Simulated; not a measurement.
Computed results, one entry a study.

```
! title: Lattice dynamics of LaBi (model cell, started as NiAs type)
! method: DFT PBEsol, scalar-relativistic, plane waves, PAW
! program: unnamed code
! settings of one run: cutoff 420 eV, 10×10×6 k-mesh, 2×2×1 q-mesh, Methfessel-Paxton occupations, smearing width 0.15 eV
! cost: 4 runs, 11 min in all on 4 threads of Arm Neoverse V2, shared host (the runs of this entry)
! notes: The structure was built from a prototype and need not be the compound’s stable phase. The program’s warnings: eigensolver not converged. The q mesh is too sparse to interpolate, so only the solved wavevectors are given. With no gap, or one that is small against the smearing, the frequencies hang on the k mesh and the smearing, most of all near Kohn anomalies. Spin-orbit coupling is left out, which can matter for the heavy elements here. A phonon run warned that its eigensolver left some bands unconverged in a pass. The starting cell was built on a prototype and not taken from a measurement, so the phase need not exist. [rest of the remark cut]
! space group after relaxation (within 0.01 Å): P6_3/mmc
! volume per atom: 36.5 Å³
! electronic character: no gap on this mesh
! highest optical mode at the zone centre (no LO-TO term): 138 cm⁻¹
! lowest optical zone-centre mode: 65.0 cm⁻¹
! lowest mode on the q mesh (acoustic modes at Γ apart): 34.9 cm⁻¹
! imaginary modes on the 2×2×1 q mesh: none
CELL_PARAMETERS angstrom
4.57467 0.00000 0.00000
-2.28734 3.96178 0.00000
0.00000 0.00000 8.05811
ATOMIC_POSITIONS crystal
La 0.00000 0.00000 0.00000
La 0.00000 0.00000 0.50000
Bi 0.33333 0.66667 0.25000
Bi 0.66667 0.33333 0.75000
```

[Logs are printed without paths, hosts, clocks, repeated set-up lines and the standing remarks that a program may print on its own settings, such as how far it seeks lower states.]

[Hosts, paths, dates, database ids (printed as entryN), source tags and the programs' standing remarks are cut or masked in the printed files.]
